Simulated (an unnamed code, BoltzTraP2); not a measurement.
# LiTe2Rh (invented, alpha-NaFeO2 type): band edges, effective masses and transport, part 2 of 3

Wanted: the gap, valleys, effective masses and constant-relaxation-time transport of LiTe2Rh (invented, alpha-NaFeO2 type).

unnamed code; DFT PBE, scalar-relativistic, plane waves, PAW.

So far, gap on the ground-state mesh (eV): step 3 (rough relaxation) 0.380; step 4 (k-mesh 12×12×12, smearing width 0.02 eV, other force threshold) 0.0511. The relaxed cell has a = 4.032, c = 19.832 Å (conventional setting).

### 5. Tighter thresholds

The runs that follow take small differences, which need a base closer to rest than an ordinary relaxation gives.

input.yaml

```yaml
crystal:
  lattice:
    - [2.0157673794, 1.1638038391, 6.6107510982]
    - [-2.0157673794, 1.1638038391, 6.6107510982]
    - [0.0, -2.3276076783, 6.6107510982]
  atoms:
    - { symbol: Li, position: [1.0, 0.0, 0.0] }
    - { symbol: Rh, position: [0.5, 0.5, 0.5] }
    - { symbol: Te, position: [0.2352437444, 0.2352437444, 0.2352437444] }
    - { symbol: Te, position: [0.7647562556, 0.7647562556, 0.7647562556] }
kpoints:
  mp_grid: { grid: [12, 12, 12] }
hamiltonian:
  xc: pbe
scf:
  occupations: { method: gaussian, width: 0.01 }
output:
  forces: true
  stress: true
  eigenvalues: true
  write_density: true
  write_potential: true
  elf: true
  volumetric_format: npy
relax:
  adjacent_minimum: "off"
  f_tol: 0.001
  max_steps: 60
  cell: { stress_tol: 0.01 }
```

On the command line:

```
$ dft run input.yaml --threads 2 --pin off --max-ram 5120MiB --backend cpu --events-out ev --progress --plain --runs-dir out
```

Numbers of over 12 decimals in the logs are rounded to 6 here.

The program printed:

```text
[...]
Crystal: 4 atoms, lattice volume = 93.051 Å³
Basis set: ecut = 420 eV, 1829 PW (Γ), FFT grids on a1−a2, a2, −a2+a3, exchange–correlation on 54×96×54 points (8 copies of the dense FFT grid, shifted against one another)
Bands: 32, of which v1, the nominal top of the filled ones, is band 26 counted from 1 (25 counted from 0)
Symmetry: 12 space group operations
[...]
k-points: 189 of 1728
[...]
SCF iter   1: F=—  HF=-20569.563105 eV  |F-HF|=—  |Δ(HF+E_count)|=         —  Δρ=6.20e-3  dr2=1.43e-2  ethr=1.77e-3  ⟨swp⟩=7.1  Hψ=26701  notcnv=0
[...]
SCF iter   7: F=-20569.560576 eV  HF=-20569.560576 eV  |F-HF|=1.06e-9  |Δ(HF+E_count)|=   4.40e-9  Δρ=2.90e-6  dr2=9.14e-9  ethr=1.92e-10  ⟨swp⟩=13.8  Hψ=40947  notcnv=0
SCF 1 converged in 7 iterations: F = -20569.560576 eV  dr2 = 9.14e-9
[...]
relax step   1: F+E_penalty+E_count = -20569.56057577 eV  Δ(F+E_penalty+E_count) = +0.000e0 eV  max|allowed force component| = 1.311e-3 eV/Å  Δτ_max = 0.0000 Å  P = -0.003 GPa  Ω = 93.051 Å³  (7 SCF iters, dr2 threshold 1.00e-7 eV, accepted)
Crystal: 4 atoms, lattice volume = 93.053 Å³
[...]
SCF iter   6: F=-20569.560575 eV  HF=-20569.560575 eV  |F-HF|=7.28e-12  |Δ(HF+E_count)|=  7.28e-12  Δρ=7.38e-8  dr2=5.09e-12  ethr=1.00e-12  ⟨swp⟩=5.1  Hψ=26471  notcnv=0
SCF 2 converged in 6 iterations: F = -20569.560575 eV  dr2 = 5.09e-12
relax step   2: F+E_penalty+E_count = -20569.56057461 eV  Δ(F+E_penalty+E_count) = +1.164e-6 eV  max|allowed force component| = 2.941e-3 eV/Å  Δτ_max = 0.0005 Å  P = +0.009 GPa  Ω = 93.053 Å³  energy of the carried Pulay correction = -3.854e-7 eV  (6 SCF iters, dr2 threshold 1.07e-10 eV, rejected (line search))
[...]
SCF iter   7: F=-20569.560576 eV  HF=-20569.560576 eV  |F-HF|=7.28e-12  |Δ(HF+E_count)|=  3.64e-12  Δρ=1.28e-8  dr2=1.78e-13  ethr=1.00e-12  ⟨swp⟩=5.2  Hψ=23268  notcnv=0
SCF 3 converged in 7 iterations: F = -20569.560576 eV  dr2 = 1.78e-13
relax step   3: F+E_penalty+E_count = -20569.56057562 eV  Δ(F+E_penalty+E_count) = +1.506e-7 eV  max|allowed force component| = 9.512e-6 eV/Å  Δτ_max = 0.0002 Å  P = +0.000 GPa  Ω = 93.053 Å³  energy of the carried Pulay correction = -3.563e-7 eV  (7 SCF iters, accepted)
[...]
SCF iter  13: F=-20569.560576 eV  HF=-20569.560576 eV  |F-HF|=0.00e0  |Δ(HF+E_count)|=  3.64e-12  Δρ=1.76e-10  dr2=2.81e-17  ethr=1.00e-12  ⟨swp⟩=2.2  Hψ=15043  notcnv=0
SCF 4 converged in 13 iterations: F = -20569.560576 eV  dr2 = 2.81e-17
relax step   4: F+E_penalty+E_count = -20569.56057559 eV  Δ(F+E_penalty+E_count) = +3.054e-8 eV  max|allowed force component| = 9.386e-6 eV/Å  Δτ_max = 0.0000 Å  P = +0.000 GPa  Ω = 93.053 Å³  stress off target by 2.53e-4 GPa  SCF on the basis re-selected at this cell (its energy is not comparable with the rows above)  (13 SCF iters)
[...]
SCF converged after 13 iterations
Free energy (F): -20569.560576 eV
[...]
Internal energy: -20569.560576 eV  (E = F + TS)
E sigma→0 (E₀):  -20569.560576 eV
Entropy (-TS):   -0.000000 eV (-0.000 meV/atom)
Fermi energy:    10.214613 eV
[...]
--- Stress (GPa, compression-positive) ---
        0.000253      -0.000000       0.000000
       -0.000000       0.000253       0.000000
        0.000000       0.000000       0.000056
  P = ⅓ Tr σ = 0.0002 GPa (0.002 kbar)
--- Band table (eV; the first three rows and the last of 189) ---
  k-point 0: bands = [... 22 lower, 8.8832, 9.9867, 10.0741, 10.0741, 12.2562, 12.2562, 14.0258, 14.0968, ... 2 higher]
  k-point 1: bands = [... 22 lower, 8.8211, 9.8003, 10.0656, 10.0959, 11.6358, 12.0831, 14.3486, 14.5312, ... 2 higher]
  k-point 2: bands = [... 22 lower, 8.6413, 9.4003, 9.9645, 10.0854, 10.9296, 11.7738, 14.3669, 15.0720, ... 2 higher]
  k-point 188: bands = [... 22 lower, 8.0383, 9.3450, 9.9796, 9.9796, 12.2661, 12.2661, 14.2166, 15.0092, ... 2 higher]
--- Relaxed structure (3 steps of the walk, 2 accepted, 1 SCFs on fresh bases) ---
[...]
cell:  # Å, volume = 93.0528 Å³
    - [2.015797, 1.163821, 6.610666]
    - [-2.015797, 1.163821, 6.610666]
    - [0.0, -2.327642, 6.610666]
  atoms:
    - { symbol: Li, position: [1.0, 0.0, 0.0] }
    - { symbol: Rh, position: [0.5, 0.5, 0.500000] }
    - { symbol: Te, position: [0.235236, 0.235236, 0.235236] }
    - { symbol: Te, position: [0.764764, 0.764764, 0.764764] }
```

It took 33 s on 2 threads of Intel Xeon 6975P-C (Granite Rapids), shared host; peak memory 0.76 GiB; 65 s of CPU time.

Little changed from the start: no atom moved by 0.005 Å and no cell edge by 0.1 %.

This step gave:

```
pressure                            : 1.87e-4 GPa
gap on the ground-state mesh        : 0.05091 eV
direct gap on the ground-state mesh : 0.6532 eV
```

Electrostatic potential energy in the ac plane of the conventional cell at fractional y = 0.000, with atoms of Li and Rh and Te within 0.2 Å of it. With pseudopotentials it is smooth inside the atoms' cores, unlike the true potential.

Values in eV, 24 rows by 14 columns, each cell a mean:
```
 -9  -5   4   9  11  12  13  13  13  12  10   7   0  -8
 11  11  11  12  11  10   9   9   9  10  11  12  11  11
 13  13  13  12  10   8   6   5   7   9  11  13  13  13
 12  12  12  12  11   9   8   7   8  10  12  12  12  12
  0  -1  -1   5  10  10  10  10  10  10   8   2  -2  -1
 14  14   2  -7   6  11  13  13  12  10   0  -7   9  14
  2   0  -2   4  10  12  13  13  12  11   8   1  -2   1
 12  12  12  12  12  12  11  11  11  12  12  12  12  12
 14  14  13  13  12  11  11  11  11  12  13  13  14  14
 14  14  13  13  11  10   8   8   9  10  12  13  14  14
  4   6   9  11  10   8   6   5   7   9  10  10   8   5
-19 -19 -16  -1   9  11  11  11  11  11   6  -9 -18 -19
-18 -17 -12   2   9  11  10  10  11  10   8  -5 -14 -18
  9  10  11  11  10   8   5   5   6   9  11  11  11  10
 14  14  14  13  12  10   9   9  10  11  12  13  14  14
 14  14  13  13  12  11  11  11  11  12  12  13  14  14
  9  10  11  12  12  12  11  11  11  12  12  11  11   9
  4   2  -3   0   9  12  13  13  12  11   6  -3  -1   3
 13  12   0  -6   6  11  12  13  12  10   1  -7   7  13
  0   0   3   8  10  10  10   9  10  10  10   6   1   0
 13  13  13  12  11   9   8   7   8  10  12  13  13  13
 13  13  13  12  10   8   6   5   7   9  11  12  13  13
  9  10  11  11  11  11  10  10  10  11  11  11  10  10
-14 -10   1   8  11  12  13  13  13  12  10   6  -4 -13
```
Columns run along a (4.0 Å; values clipped at the 3rd and 97th percentile), rows up along c (19.8 Å), edges of the conventional cell, whose origin can differ from the input's. Atoms in or near the plane, at fractional coordinates: Li at (0.00, 0.00), Rh at (0.00, 0.50), Te at (0.00, 0.24), Te at (0.00, 0.76).

ELF in the ac plane of the conventional cell at fractional y = 0.000, with atoms of Li and Rh and Te within 0.2 Å of it. It is the smooth field of the valence electrons, not physical close to the nuclei.

Values in units of 1e-1, 24 rows by 14 columns, each cell a mean:
```
5.4 3.7 1.1 1.0 2.2 2.9 3.2 3.2 3.1 2.7 1.6 0.7 1.9 4.7
0.4 0.6 1.5 3.3 4.9 5.8 6.1 6.2 6.1 5.6 4.3 2.4 1.0 0.5
0.3 0.6 1.4 3.0 4.7 5.6 5.9 5.9 5.8 5.3 4.0 2.2 1.0 0.4
1.9 1.9 1.9 2.1 2.6 3.0 3.3 3.3 3.2 2.8 2.4 2.0 1.9 1.9
3.4 3.9 4.6 4.8 3.9 2.7 2.3 2.3 2.4 3.1 4.3 4.7 4.3 3.7
0.4 1.1 3.2 5.0 5.6 4.3 2.3 1.8 3.0 5.1 5.6 4.4 2.2 0.6
4.2 4.8 5.8 6.4 5.9 3.7 1.5 1.0 2.3 4.8 6.4 6.3 5.4 4.5
5.9 5.7 5.1 4.0 2.6 1.4 0.7 0.6 0.9 1.8 3.2 4.5 5.4 5.8
0.8 0.7 0.8 1.2 2.1 3.2 3.9 4.0 3.7 2.8 1.7 1.0 0.8 0.7
0.9 1.1 1.6 3.0 4.8 6.0 6.5 6.6 6.3 5.6 4.1 2.4 1.4 1.0
3.2 2.7 2.4 3.3 4.8 5.4 5.3 5.2 5.3 5.2 4.2 2.8 2.5 3.0
7.3 6.6 5.0 3.0 2.6 2.9 3.0 2.9 3.0 2.9 2.6 3.9 5.8 7.0
6.8 5.9 4.3 2.9 3.0 3.5 3.6 3.5 3.6 3.3 2.7 3.3 5.0 6.4
2.5 2.3 2.4 3.5 5.0 5.6 5.5 5.4 5.6 5.5 4.4 2.9 2.2 2.3
0.7 0.8 1.4 2.7 4.5 5.9 6.5 6.7 6.4 5.4 3.7 2.0 1.1 0.7
1.4 1.2 1.1 1.1 1.6 2.3 2.8 2.9 2.6 2.0 1.3 1.1 1.2 1.3
6.6 6.5 6.1 5.1 3.4 1.8 0.8 0.6 1.1 2.4 4.2 5.6 6.3 6.6
3.0 3.7 5.1 6.1 6.0 4.0 1.8 1.2 2.5 5.0 6.3 5.7 4.5 3.3
0.6 1.3 3.3 5.1 5.5 4.1 2.4 1.9 2.9 4.8 5.5 4.4 2.4 0.8
3.8 4.1 4.4 4.2 3.3 2.5 2.4 2.4 2.4 2.7 3.8 4.4 4.3 4.0
1.2 1.3 1.5 2.1 2.9 3.5 3.9 3.9 3.8 3.3 2.6 1.8 1.4 1.2
0.3 0.6 1.5 3.2 4.9 5.8 6.0 6.0 5.9 5.5 4.3 2.4 1.1 0.5
0.4 0.5 1.3 3.0 4.7 5.6 6.0 6.0 5.8 5.3 4.0 2.2 0.9 0.5
7.2 5.4 1.5 0.6 1.5 2.1 2.3 2.3 2.3 2.0 1.1 0.6 3.1 6.5
```
Columns run along a (4.0 Å), rows up along c (19.8 Å), edges of the conventional cell, whose origin can differ from the input's. Atoms in or near the plane, at fractional coordinates: Li at (0.00, 0.00), Rh at (0.00, 0.50), Te at (0.00, 0.24), Te at (0.00, 0.76).

Valence density in the ac plane of the conventional cell at fractional y = 0.000, with atoms of Li and Rh and Te within 0.2 Å of it. It is the smooth field of the valence electrons, not physical close to the nuclei.

Ten steps, logarithmic in the rise over the least value, from '0' (0 e/Å³) to '9' (14 e/Å³), each cell a mean:
```
64100000000025
00001112111000
00011222221000
11111222221111
55322222222345
99632111113479
65421000012346
11100000000011
00000000000000
00001112111000
33222222222223
98642111122578
87632111122468
22111222221112
00001111110000
00000000000000
11110000000111
76431100012357
98632111123479
43222222222233
00011222221100
00011222221000
00001111110000
75100000000036
```
Columns run along a (4.0 Å), rows up along c (19.8 Å), edges of the conventional cell, whose origin can differ from the input's. Atoms in or near the plane, at fractional coordinates: Li at (0.00, 0.00), Rh at (0.00, 0.50), Te at (0.00, 0.24), Te at (0.00, 0.76).

### 6. Band mesh and path

Transport needs the bands over the whole zone. They are solved at fixed density on 18×18×18 points, with empty bands.

input.yaml

```yaml
crystal:
  lattice:
    - [2.0157971366, 1.1638210194, 6.6106655481]
    - [-2.0157971366, 1.1638210194, 6.6106655481]
    - [0.0, -2.3276420389, 6.6106655481]
  atoms:
    - { symbol: Li, position: [1.0, 0.0, 0.0] }
    - { symbol: Rh, position: [0.5, 0.5, 0.5] }
    - { symbol: Te, position: [0.2352358057, 0.2352358057, 0.2352358057] }
    - { symbol: Te, position: [0.7647641943, 0.7647641943, 0.7647641943] }
kpoints:
  mp_grid: { grid: [12, 12, 12] }
  band_path:
    path:
      - [[0.0, 0.0, 0.0], [0.5, 0.5, 0.5], [0.81267046, 0.18732954, 0.5]]
      - [[0.5, -0.18732954, 0.18732954], [0.5, 0.0, 0.0], [0.0, 0.0, 0.0], [0.34366477, -0.34366477, 0.0]]
      - [[0.65633523, 0.0, 0.34366477], [0.5, 0.0, 0.5], [0.0, 0.0, 0.0]]
    npoints: 8
hamiltonian:
  xc: pbe
scf:
  occupations: { method: gaussian, width: 0.01 }
  n_extra_bands: 10
output:
  eigenvalues: true
  boltztrap: { nscf_kmesh: [18, 18, 18] }
checkpoint:
  read: start.run
  write: ck
  compress: false
  write_wavefunctions: false
  write_every: 100000
```

The program printed:

```text
Warning: checkpoint.read: basis.xc_grid differs: saved 2, current 1 (points along each axis for each point of the dense box; where the key is left out runs that use forces, runs that use the stress, dielectric runs by a finite field, finite-displacement phonons, runs of phonons.displacement_patterns under a GGA or a meta-GGA, phonons by method: dfpt, dielectric runs by the response, runs on support functions, runs on [...]
Warning: checkpoint.read: basis.fft_grid_basis: the saved state records [[1, -1, 0], [0, 1, 0], [0, -1, 1]]; without it this run's FFT boxes would lie on [[1, 0, -1], [0, 1, -1], [0, 0, 1]]; this run lays them on the saved basis, on which the saved density and orbitals are stored
[...]
Crystal: 4 atoms, lattice volume = 93.053 Å³
Basis set: ecut = 420 eV, 1829 PW (Γ), FFT grids on a1−a2, a2, −a2+a3
Bands: 36, of which v1, the nominal top of the filled ones, is band 26 counted from 1 (25 counted from 0)
Symmetry: 12 space group operations
[...]
k-points: 189 of 1728
[...]
SCF iter   6: F=-20569.560590 eV  HF=-20569.560590 eV  |F-HF|=3.64e-12  |Δ(HF+E_count)|=  3.64e-12  Δρ=3.39e-8  dr2=1.29e-12  ethr=1.00e-12  ⟨swp⟩=1.0  Hψ=14400  notcnv=0
SCF 1 converged in 6 iterations: F = -20569.560590 eV  dr2 = 1.29e-12
[...]
NSCF: frozen V_eff on 59 k-points
[...]
SCF converged after 6 iterations
Free energy (F): -20569.560590 eV
[...]
Internal energy: -20569.560590 eV  (E = F + TS)
E sigma→0 (E₀):  -20569.560590 eV
Entropy (-TS):   -0.000000 eV (-0.000 meV/atom)
Fermi energy:    10.214625 eV
[...]
--- Band table (eV; the first three rows and the last of 189) ---
  k-point 0: bands = [... 22 lower, 8.8832, 9.9867, 10.0741, 10.0741, 12.2562, 12.2562, 14.0258, 14.0968, ... 6 higher]
  k-point 1: bands = [... 22 lower, 8.8211, 9.8003, 10.0656, 10.0959, 11.6359, 12.0831, 14.3486, 14.5312, ... 6 higher]
  k-point 2: bands = [... 22 lower, 8.6413, 9.4003, 9.9645, 10.0854, 10.9296, 11.7738, 14.3669, 15.0720, ... 6 higher]
  k-point 188: bands = [... 22 lower, 8.0383, 9.3450, 9.9796, 9.9796, 12.2661, 12.2661, 14.2166, 15.0092, ... 6 higher]
```

Wall time 23 s (2 threads); peak memory 1.1 GiB.

This step gave:

- gap on the ground-state mesh: 0.05092 eV

The electronic bands at the labelled points (eV, zero at the Fermi level of the run; v1 is the highest filled band, c1 the lowest empty one):

```csv
point,v4,v3,v2,v1,c1,c2,c3,c4
Γ,-1.33,-0.23,-0.14,-0.14,2.04,2.04,3.81,3.88
halfway,-1.63,-0.66,-0.19,-0.19,2.04,2.04,3.67,4.81
T,-2.18,-0.87,-0.23,-0.23,2.05,2.05,4.00,4.79
halfway,-1.78,-1.13,-0.87,-0.69,0.79,0.97,4.38,4.55
H2,-2.43,-1.97,-1.25,-1.09,0.48,0.67,3.62,4.24
jump to H0,-2.43,-1.97,-1.25,-1.09,0.48,0.67,3.62,4.24
halfway,-2.82,-1.87,-1.45,-1.13,0.47,0.77,4.75,4.97
L,-2.08,-1.83,-1.83,-1.56,0.72,1.27,3.40,4.14
halfway,-1.76,-1.19,-0.68,-0.55,0.77,1.36,3.79,5.31
Γ,-1.33,-0.23,-0.14,-0.14,2.04,2.04,3.81,3.88
halfway,-1.75,-1.46,-1.22,-0.42,0.34,1.65,4.71,5.30
S0,-2.50,-1.98,-1.18,-1.16,0.45,0.68,3.55,4.91
jump to S2,-2.50,-1.98,-1.18,-1.16,0.45,0.68,3.55,4.91
halfway,-2.09,-1.90,-1.46,-1.24,0.93,1.42,3.03,4.10
F,-1.95,-1.94,-1.82,-1.59,1.97,2.01,2.51,3.35
halfway,-1.71,-1.12,-0.87,-0.64,1.09,1.55,3.69,4.32
Γ,-1.33,-0.23,-0.14,-0.14,2.04,2.04,3.81,3.88
```

On this path the gap is indirect, 0.04 eV, with the valence top between F and Γ and the conduction bottom between Γ and S0. The least direct gap is 0.74 eV.

### 7. Locating the extrema

An extremum need not lie on a mesh point. Small steps around each candidate give slope and curvature, and a Newton step moves towards the true extremum.

input.yaml, the sections that differ from step 6:

```yaml
kpoints:
  mp_grid: { grid: [12, 12, 12] }
output:
  eigenvalues: true
  eigenstates:
    kpoints:
      - [0.0, 0.277777778, -0.277777778]
      - [0.016284147, 0.261493631, -0.277777778]
      - [0.009401656, 0.287179434, -0.296581091]
      - [0.053402719, 0.331180497, -0.224375059]
      - [0.018162606, 0.272911122, -0.291073728]
      - [0.004866656, 0.259615172, -0.264481828]
      - [0.049276055, 0.304024572, -0.240016353]
      - [-0.026246794, 0.228501723, -0.315539202]
      [... 49 more points cut here ...]
# crystal, hamiltonian, scf, checkpoint: as in step 6
```

The program printed:

```text
[...]
Crystal: 4 atoms, lattice volume = 93.053 Å³
Basis set: ecut = 420 eV, 1829 PW (Γ), FFT grids on a1−a2, a2, −a2+a3
Bands: 36, of which v1, the nominal top of the filled ones, is band 26 counted from 1 (25 counted from 0)
Symmetry: 12 space group operations
[...]
k-points: 189 of 1728
[...]
SCF iter   6: F=-20569.560590 eV  HF=-20569.560590 eV  |F-HF|=3.64e-12  |Δ(HF+E_count)|=  3.64e-12  Δρ=3.39e-8  dr2=1.29e-12  ethr=1.00e-12  ⟨swp⟩=1.0  Hψ=14400  notcnv=0
SCF 1 converged in 6 iterations: F = -20569.560590 eV  dr2 = 1.29e-12
[...]
SCF converged after 6 iterations
Free energy (F): -20569.560590 eV
[...]
Internal energy: -20569.560590 eV  (E = F + TS)
E sigma→0 (E₀):  -20569.560590 eV
Entropy (-TS):   -0.000000 eV (-0.000 meV/atom)
Fermi energy:    10.214625 eV
[...]
--- Band table (eV; the first three rows and the last of 189) ---
  k-point 0: bands = [... 22 lower, 8.8832, 9.9867, 10.0741, 10.0741, 12.2562, 12.2562, 14.0258, 14.0968, ... 6 higher]
  k-point 1: bands = [... 22 lower, 8.8211, 9.8003, 10.0656, 10.0959, 11.6359, 12.0831, 14.3486, 14.5312, ... 6 higher]
  k-point 2: bands = [... 22 lower, 8.6413, 9.4003, 9.9645, 10.0854, 10.9296, 11.7738, 14.3669, 15.0720, ... 6 higher]
  k-point 188: bands = [... 22 lower, 8.0383, 9.3450, 9.9796, 9.9796, 12.2661, 12.2661, 14.2166, 15.0092, ... 6 higher]
```

It took 8.9 s on 2 threads; peak memory 0.73 GiB; 17 s of CPU time.

### 8. Locating the extrema

input.yaml, the sections that differ from step 7:

```yaml
output:
  eigenvalues: true
  eigenstates:
    kpoints:
      - [0.0, 0.255432652, -0.255432652]
      - [0.005428049, 0.250004603, -0.255432652]
      - [0.003133885, 0.258566537, -0.261700423]
      - [0.017800906, 0.273233558, -0.237631746]
      - [0.006054202, 0.253810433, -0.259864635]
      - [0.001622219, 0.24937845, -0.251000669]
      - [0.016425352, 0.264181583, -0.24284551]
      - [-0.008748931, 0.2390073, -0.268019794]
      [... 49 more points cut here ...]
# crystal, kpoints, hamiltonian, scf, checkpoint: as in step 7
```

The program printed:

```text
[...]
Crystal: 4 atoms, lattice volume = 93.053 Å³
Basis set: ecut = 420 eV, 1829 PW (Γ), FFT grids on a1−a2, a2, −a2+a3
Bands: 36, of which v1, the nominal top of the filled ones, is band 26 counted from 1 (25 counted from 0)
Symmetry: 12 space group operations
[...]
k-points: 189 of 1728
[...]
--- Band table (eV; the first three rows and the last of 189) ---
  k-point 0: bands = [... 22 lower, 8.8832, 9.9867, 10.0741, 10.0741, 12.2562, 12.2562, 14.0258, 14.0968, ... 6 higher]
  k-point 1: bands = [... 22 lower, 8.8211, 9.8003, 10.0656, 10.0959, 11.6359, 12.0831, 14.3486, 14.5312, ... 6 higher]
  k-point 2: bands = [... 22 lower, 8.6413, 9.4003, 9.9645, 10.0854, 10.9296, 11.7738, 14.3669, 15.0720, ... 6 higher]
  k-point 188: bands = [... 22 lower, 8.0383, 9.3450, 9.9796, 9.9796, 12.2661, 12.2661, 14.2166, 15.0092, ... 6 higher]
[key lines of the parts left out:]
SCF converged after 6 iterations
Free energy (F): -20569.560590 eV
Fermi energy:    10.214625 eV
```

Run time: 9.9 s. Hardware: 2 threads; peak memory 0.71 GiB; 19 s of CPU time.

(Continued in part 3 of 3.)

[Launcher and loader lines and one remark on files are left out of these logs.]

[Logs are printed without paths, hosts, clocks, repeated set-up lines and the standing remarks that a program may print on its own settings, such as how far it seeks lower states.]

[Hosts, paths, dates, database ids (printed as entryN), source tags and the programs' standing remarks are cut or masked in the printed files.]
